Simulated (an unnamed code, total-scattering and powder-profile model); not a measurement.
# Reading a pair distribution function

The sample is crystalline Ag2BiRuO4. G(r) = 4πr[ρ(r) − ρ₀] is calculated in real space: each pair gives a Gaussian of variance (Ui + Uj)(1 − δ₂/r² + Qbroad²r²) and weight bi bj/⟨b⟩², damped by exp(−(Qdamp r)²/2) and cut at Qmax. Settings: neutron weights, Uiso Bi 0.0024, Ag 0.0039, Ru 0.004, O 0.0065 Å², Qmax 12 Å⁻¹, Qdamp 0.006 Å⁻¹, Qbroad 0.01 Å⁻¹, δ₂ 2.5 Å², r up to 8.0 Å.

```text
 0.90  -0.99   1.00  -1.04   1.10  -0.89   1.20  -0.83
 1.30  -1.08   1.40  -1.48   1.50  -1.64   1.60  -1.39
 1.70  -1.09   1.80  -1.19   1.90  -1.64   2.00  -1.62
 2.10  -0.35   2.20   1.92   2.30   3.79   2.40   3.76
 2.50   1.66   2.60  -1.09   2.70  -2.68   2.80  -2.46
 2.90  -1.27   3.00  -0.35   3.10  -0.01   3.20   0.45
 3.30   1.57   3.40   2.85   3.50   3.10   3.60   1.90
 3.70   0.10   3.80  -1.03   3.90  -1.16   4.00  -1.13
 4.10  -1.72   4.20  -2.46   4.30  -2.13   4.40  -0.40
 4.50   1.31   4.60   1.11   4.70  -1.11   4.80  -3.17
 4.90  -2.55   5.00   0.77   5.10   4.04   5.20   4.34
 5.30   1.59   5.40  -1.32   5.50  -1.52   5.60   0.90
 5.70   3.05   5.80   2.38   5.90  -0.59   6.00  -2.92
 6.10  -2.41   6.20   0.13   6.30   1.86   6.40   0.97
 6.50  -1.65   6.60  -3.48   6.70  -3.07   6.80  -1.11
 6.90   0.72   7.00   1.64   7.10   2.06   7.20   2.50
 7.30   2.63   7.40   1.79   7.50   0.15   7.60  -1.21
 7.70  -1.42   7.80  -0.90   7.90  -0.83   8.00  -1.58
```
(pairs of r in Å and G in Å⁻²)

**Question.** Assign the peaks at low r and give the coordination.

| maximum (Å) | G (Å⁻²) | heaviest pairs near it |
| --- | --- | --- |
| 2.35 | 4.1 | Bi–O 2.387 to 2.411 Å, 6 per Bi on average; Ru–O 2.301 Å, 4 per Ru on average; Ag–O 2.301 to 2.387 Å, 4 per Ag on average |
| 3.47 | 3.2 | Bi–Ru 3.533 Å, 4 per Bi on average; Bi–Ag 3.533 Å, 4 per Bi on average; Ag–Ru 3.533 Å, 2 per Ag on average |

Weights bi bj/⟨b⟩² an atom pair: Bi–Bi 1.82, Bi–Ag 1.26, Bi–Ru 1.50, Bi–O 1.24, Ag–Ag 0.88, Ag–Ru 1.04, Ag–O 0.86, Ru–Ru 1.23, Ru–O 1.02, O–O 0.84.

Further pairs under 3.3 Å, not among the heaviest above: Ru–O 2.002 Å, 2 per Ru; O–O 2.857 Å, 2 per O; Ag–O 2.980 Å, 1 per Ag; Bi–Ag 3.230 Å, 4 per Bi; Ag–Ru 3.230 Å, 2 per Ag; O–O 3.232 Å, 2 per O.

Some elements scatter nearly alike (Bi and Ru; Ag and Ru; Ag and O; Ru and O), so their split among the neighbours comes from the model, not from G(r).

Below the shortest distance G follows −4πρ₀r with ρ₀ = 0.0711 Å⁻³, a slope of -0.894 Å⁻³. The cut at Qmax adds ripples of period 2π/Qmax = 0.52 Å.

The structure:

Space group I-4m2 (no. 119), a = 4.5673 Å, c = 10.7808 Å.

| site | atom | x | y | z |
| --- | --- | --- | --- | --- |
| 2c | Bi | 0 | 1/2 | 1/4 |
| 2d | Ag | 1/2 | 0 | 1/4 |
| 2b | Ag | 1/2 | 1/2 | 0 |
| 2a | Ru | 0 | 0 | 0 |
| 4e | O | 1/2 | 1/2 | 0.3143 |
| 4f | O | 0 | 1/2 | 0.4736 |

The structure is made up (other elements in a known structure type) and was relaxed with DFT (PBE) in that symmetry; it need not be stable.

The run (unnamed code, cell relaxation, PBE, Ag2BiRuO4, 8 atoms, k-mesh 8×8×8, cutoff 420 eV) took 2.2 min on 4 threads of Arm Neoverse V1, shared host.

[Logs are printed without paths, hosts, clocks, repeated set-up lines and the standing remarks that a program may print on its own settings, such as how far it seeks lower states.]

[A formula made up here can match a known compound.]
